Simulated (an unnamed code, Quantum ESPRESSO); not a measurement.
**GaP (F-43m): modes at Γ and the response to a field**

Aim: the zone-centre modes of GaP (F-43m).

Method: DFT LDA, scalar-relativistic, plane waves, PseudoDojo norm-conserving pseudopotentials, in Quantum ESPRESSO 7.5.

### 1. Starting point

Symmetry: F-43m, No. 216, cubic system. The conventional cell has a = 5.451 Å, b = 5.451 Å, c = 5.451 Å, α = 90.00°, β = 90.00°, γ = 90.00°. Ga has 4 P at 2.36 Å nearest. Nearest to P lie 4 Ga at 2.36 Å. Farther neighbours are not listed.

### 2. A first look

A cheap run with smearing and empty bands tells whether the crystal has a gap, which decides between fixed occupations and smearing later on.

Contents of probe.in:

```
&CONTROL
  calculation = 'scf'
  prefix      = 'x'
  outdir      = './tmp'
  pseudo_dir  = './pseudo'
  tprnfor     = .true.
  tstress     = .true.
  verbosity   = 'high'
/
&SYSTEM
  ibrav       = 2
  celldm(1)   = 10.29995224
  nat         = 2
  ntyp        = 2
  ecutwfc     = 80.0
  occupations = 'smearing'
  smearing    = 'gaussian'
  degauss     = 0.01
/
&ELECTRONS
  conv_thr         = 1.0d-07
  mixing_beta      = 0.7
  electron_maxstep = 100
/
ATOMIC_SPECIES
 Ga     69.7230  Ga.upf
 P      30.9738  P.upf
ATOMIC_POSITIONS crystal
 Ga     0.000000000   0.000000000   0.000000000
 P      0.250000000   0.250000000   0.250000000
K_POINTS automatic
 6 6 6 0 0 0
```

Started as:

```sh
> OMP_NUM_THREADS=1 mpirun -n 4 pw.x -nk 4 -in probe.in > probe.out
```

Log:

```text
[banners, grids, parts of the stress and lines that vanish by symmetry left out]
Program PWSCF v.7.5
     bravais-lattice index     =            2
     lattice parameter (alat)  =      10.3000  a.u.
[...]
kinetic-energy cutoff     =      80.0000  Ry
     charge density cutoff     =     320.0000  Ry
     scf convergence threshold =      1.0E-07
[...]
Exchange-correlation= SLA  PW   NOGX NOGC
                           (   1   4   0   0   0   0   0)
[...]
24 Sym. Ops. (no inversion) found
[...]
(     0          1          0      )
                  (     0          0          1      )
[...]
(  0.0000000  1.0000000  0.0000000 )
                  (  0.0000000  0.0000000  1.0000000 )
[...]
(     1          0         -1      )
                  (     0          0         -1      )
[...]
(  0.0000000  1.0000000  0.0000000 )
[...]
(    -1          0          1      )
                  (    -1          0          0      )
[...]
(  0.0000000  0.0000000  1.0000000 )
                  (  0.0000000 -1.0000000  0.0000000 )
[...]
number of k points=    16  Gaussian smearing, width (Ry)=  0.0100
[...]
End of self-consistent calculation
[...]
the Fermi energy is     8.2342 ev
!    total energy              =    -166.69658619 Ry
[...]
convergence has been achieved in   6 iterations
[...]
atom    1 type  1   force =    -0.00000000    0.00000000   -0.00000000
     atom    2 type  2   force =     0.00000000    0.00000000    0.00000000
[...]
Total force =     0.000000     Total SCF correction =     0.000000
[...]
total   stress  (Ry/bohr**3)                   (kbar)     P=      -29.08
[...]
XML data file, charge density, pseudopotentials, collected wavefunctions

   JOB DONE.
```

The job ended after 3.3 s (4 MPI ranks of Arm Neoverse V2, shared host; 13 s of CPU time).

Numbers from this step:

```yaml
volume_per_atom: 20.24 Å³
pressure: -2.908 GPa
gap_on_the_k_mesh: 1.498 eV
```

A gap of 1.5 eV opens on this mesh, so the crystal is taken as an insulator; the start stands at -2.9 GPa.

### 3. Relaxing the cell and atoms

The harmonic expansion starts where the forces on the atoms vanish, and stress shifts the frequencies, so cell and atoms are relaxed with tight thresholds.

Contents of relax.in:

```
&CONTROL
  calculation   = 'vc-relax'
  prefix        = 'x'
  outdir        = './tmp'
  pseudo_dir    = './pseudo'
  tprnfor       = .true.
  tstress       = .true.
  forc_conv_thr = 2.0d-05
  etot_conv_thr = 1.0d-07
  nstep         = 40
/
&SYSTEM
  ibrav       = 2
  celldm(1)   = 10.29995224
  nat         = 2
  ntyp        = 2
  ecutwfc     = 80.0
  occupations = 'fixed'
  nbnd        = 11
/
&ELECTRONS
  conv_thr         = 1.0d-11
  mixing_beta      = 0.7
  electron_maxstep = 100
/
&IONS
/
&CELL
  press_conv_thr = 0.1
/
ATOMIC_SPECIES
 Ga     69.7230  Ga.upf
 P      30.9738  P.upf
ATOMIC_POSITIONS crystal
 Ga     0.000000000   0.000000000   0.000000000
 P      0.250000000   0.250000000   0.250000000
K_POINTS automatic
 8 8 8 0 0 0
```

Started as:

```sh
> OMP_NUM_THREADS=1 mpirun -n 4 pw.x -nk 4 -in relax.in > relax.out
```

Log:

```text
[banners, grids, parts of the stress and lines that vanish by symmetry left out]
[banner, memory and clock lines left out]
Program PWSCF v.7.5

[...]
kinetic-energy cutoff     =      80.0000  Ry
     charge density cutoff     =     320.0000  Ry
     scf convergence threshold =      1.0E-11
[...]
energy convergence thresh.=      1.0E-07
     force convergence thresh. =      2.0E-05
     press convergence thresh. =      1.0E-01
     Exchange-correlation= SLA  PW   NOGX NOGC
                           (   1   4   0   0   0   0   0)
[...]
24 Sym. Ops. (no inversion) found
[...]
number of k points=    29
[...]
End of self-consistent calculation
[...]
highest occupied, lowest unoccupied level (ev):     7.3598    8.8595
!    total energy              =    -166.69771780 Ry
[...]
convergence has been achieved in  10 iterations
[...]
atom    1 type  1   force =     0.00000000    0.00000000    0.00000000
     atom    2 type  2   force =     0.00000000    0.00000000    0.00000000
     Total force =     0.000000     Total SCF correction =     0.000000
[...]
total   stress  (Ry/bohr**3)                   (kbar)     P=      -29.35
[...]
number of bfgs steps    =   0
[...]
CELL_PARAMETERS (alat= 10.29995224)
[...]
ATOMIC_POSITIONS (crystal)
Ga               0.0000000000        0.0000000000        0.0000000000
P                0.2500000000        0.2500000000        0.2500000000
[...]
New effective cutoffs (rho, wfc):  322.87   80.78
[...]
End of self-consistent calculation
[...]
highest occupied, lowest unoccupied level (ev):     7.5577    9.0351
!    total energy              =    -166.69836528 Ry
[...]
convergence has been achieved in   7 iterations
[...]
atom    1 type  1   force =     0.00000000    0.00000000   -0.00000000
     atom    2 type  2   force =    -0.00000000   -0.00000000    0.00000000
     Total force =     0.000000     Total SCF correction =     0.000000
[...]
total   stress  (Ry/bohr**3)                   (kbar)     P=      -17.32
[...]
number of bfgs steps    =   1
[...]
CELL_PARAMETERS (alat= 10.29995224)
[...]
ATOMIC_POSITIONS (crystal)
Ga              -0.0000000000       -0.0000000000        0.0000000000
P                0.2500000000        0.2500000000        0.2500000000
[...]
New effective cutoffs (rho, wfc):  327.47   81.93
[...]
End of self-consistent calculation
[...]
highest occupied, lowest unoccupied level (ev):     7.8431    9.2781
!    total energy              =    -166.69868364 Ry
[...]
convergence has been achieved in   9 iterations
[...]
atom    1 type  1   force =    -0.00000000   -0.00000000    0.00000000
     atom    2 type  2   force =     0.00000000    0.00000000   -0.00000000
     Total force =     0.000000     Total SCF correction =     0.000000
[...]
total   stress  (Ry/bohr**3)                   (kbar)     P=        1.09
[...]
number of bfgs steps    =   2
[...]
CELL_PARAMETERS (alat= 10.29995224)
[...]
ATOMIC_POSITIONS (crystal)
[...]
New effective cutoffs (rho, wfc):  327.20   81.86
[...]
End of self-consistent calculation
[...]
highest occupied, lowest unoccupied level (ev):     7.8262    9.2638
!    total energy              =    -166.69868481 Ry
[...]
convergence has been achieved in   7 iterations
[...]
atom    1 type  1   force =     0.00000000    0.00000000    0.00000000
     atom    2 type  2   force =    -0.00000000   -0.00000000   -0.00000000
     Total force =     0.000000     Total SCF correction =     0.000000
[...]
total   stress  (Ry/bohr**3)                   (kbar)     P=       -0.04
[...]
number of bfgs steps    =   3
[...]
small trust_radius: resetting bfgs history
[...]
CELL_PARAMETERS (alat= 10.29995224)
[...]
ATOMIC_POSITIONS (crystal)
[...]
New effective cutoffs (rho, wfc):  327.20   81.87
[...]
End of self-consistent calculation
[...]
highest occupied, lowest unoccupied level (ev):     7.8264    9.2640
!    total energy              =    -166.69868481 Ry
[...]
convergence has been achieved in   4 iterations
[...]
atom    1 type  1   force =    -0.00000000   -0.00000000   -0.00000000
     atom    2 type  2   force =    -0.00000000    0.00000000    0.00000000
     Total force =     0.000000     Total SCF correction =     0.000000
[...]
total   stress  (Ry/bohr**3)                   (kbar)     P=       -0.02
[...]
bfgs converged in   5 scf cycles and   4 bfgs steps
[...]
End of BFGS Geometry Optimization
     Final enthalpy           =    -166.6986848074 Ry
     File ./tmp/x.bfgs deleted, as requested
[...]
CELL_PARAMETERS (alat= 10.29995224)
[...]
ATOMIC_POSITIONS (crystal)
Ga              -0.0000000000        0.0000000000       -0.0000000000
P                0.2500000000        0.2500000000        0.2500000000
[...]
Final scf calculation at the relaxed structure.
[...]
kinetic-energy cutoff     =      80.0000  Ry
     charge density cutoff     =     320.0000  Ry
     scf convergence threshold =      1.0E-13
[...]
press convergence thresh. =      1.0E-01
     Exchange-correlation= SLA  PW   NOGX NOGC
                           (   1   4   0   0   0   0   0)
[...]
24 Sym. Ops. (no inversion) found
[...]
number of k points=    29
[...]
c_bands:  1 eigenvalues not converged
[...]
End of self-consistent calculation
[...]
highest occupied, lowest unoccupied level (ev):     7.8264    9.2640
!    total energy              =    -166.69867246 Ry
[...]
convergence has been achieved in  12 iterations
[...]
atom    1 type  1   force =     0.00000000   -0.00000000    0.00000000
     atom    2 type  2   force =    -0.00000000    0.00000000   -0.00000000
     Total force =     0.000000     Total SCF correction =     0.000000
[...]
total   stress  (Ry/bohr**3)                   (kbar)     P=       -0.20
[...]
XML data file, charge density, pseudopotentials, collected wavefunctions
```

It took 33 s on 4 MPI ranks; 2.2 min of CPU time.

The steps of the relaxation:

| step | energy less that of the first step (eV) | largest force (eV/Å) | pressure (GPa) | volume (Å³) |
| --- | --- | --- | --- | --- |
| 1 | 0.0000 | 0.0000 | -2.94 | 40.48 |
| 2 | -0.0088 | 0.0000 | -1.73 | 39.88 |
| 3 | -0.0131 | 0.0000 | 0.11 | 39.04 |
| 4 | -0.0132 | 0.0000 | 0.00 | 39.09 |
| 5 | -0.0132 | 0.0000 | 0.00 | 39.09 |
| 6 | -0.0130 | 0.0000 | -0.02 | 39.09 |

| conventional cell, symmetrised | before | after | change |
| --- | --- | --- | --- |
| a (Å) | 5.451 | 5.387 | -1.2 % |
| b (Å) | 5.451 | 5.387 | -1.2 % |
| c (Å) | 5.451 | 5.387 | -1.2 % |
| volume (Å³/atom) | 20.24 | 19.54 | -3.4 % |

The relaxed structure:

```
Ga P
1.0
    -2.69365    0.00000    2.69365
     0.00000    2.69365    2.69365
    -2.69365    2.69365    0.00000
Ga P
1 1
Direct
  0.00000 0.00000 0.00000
  0.25000 0.25000 0.25000
```

The last row of the table of steps is pw.x's closing run on a basis chosen anew for the final cell, so its energy can jump.

Read from the output:

* volume per atom: 19.54 Å³
* pressure: -0.02 GPa
* gap on the k-mesh: 1.438 eV

The volume changes by -3.4 % from the cell with which this run began.

### 4. Ground state

The response is built on this ground state, so it is converged far tighter than an energy would need. With a gap, occupations are fixed, which also allows the response to an electric field.

Contents of scf.in:

```
&CONTROL
  calculation = 'scf'
  prefix      = 'x'
  outdir      = './tmp'
  pseudo_dir  = './pseudo'
  tprnfor     = .true.
  tstress     = .true.
/
&SYSTEM
  ibrav       = 2
  celldm(1)   = 10.18051657
  nat         = 2
  ntyp        = 2
  ecutwfc     = 80.0
  occupations = 'fixed'
  nbnd        = 11
/
&ELECTRONS
  conv_thr         = 1.0d-12
  mixing_beta      = 0.7
  electron_maxstep = 100
/
ATOMIC_SPECIES
 Ga     69.7230  Ga.upf
 P      30.9738  P.upf
ATOMIC_POSITIONS crystal
 Ga     0.000000000   0.000000000   0.000000000
 P      0.250000000   0.250000000   0.250000000
K_POINTS automatic
 8 8 8 0 0 0
```

Started as:

```sh
> OMP_NUM_THREADS=1 mpirun -n 4 pw.x -nk 4 -in scf.in > scf.out
```

Log:

```text
[banners, grids, parts of the stress and lines that vanish by symmetry left out]
[banner, memory and clock lines left out]
Program PWSCF v.7.5

[...]
kinetic-energy cutoff     =      80.0000  Ry
     charge density cutoff     =     320.0000  Ry
     scf convergence threshold =      1.0E-12
[...]
Exchange-correlation= SLA  PW   NOGX NOGC
                           (   1   4   0   0   0   0   0)
[...]
24 Sym. Ops. (no inversion) found
[...]
number of k points=    29
[...]
End of self-consistent calculation
[...]
highest occupied, lowest unoccupied level (ev):     7.8264    9.2640
!    total energy              =    -166.69867246 Ry
[...]
convergence has been achieved in  11 iterations
[...]
atom    1 type  1   force =    -0.00000000    0.00000000    0.00000000
     atom    2 type  2   force =     0.00000000    0.00000000    0.00000000
     Total force =     0.000000     Total SCF correction =     0.000000
[...]
total   stress  (Ry/bohr**3)                   (kbar)     P=       -0.20
[...]
XML data file, charge density, pseudopotentials, collected wavefunctions
```

The job ended after 7.7 s (4 MPI ranks; 30 s of CPU time).

The cell stands at -0.02 GPa, close enough for phonons.

[end of part 1 of 3]

[Host names and launcher messages were left out of these logs when they were recorded.]

[Logs are printed without paths, hosts, clocks, repeated set-up lines and the standing remarks that a program may print on its own settings, such as how far it seeks lower states.]

[Hosts, paths, dates, database ids (printed as entryN), source tags and the programs' standing remarks are cut or masked in the printed files.]
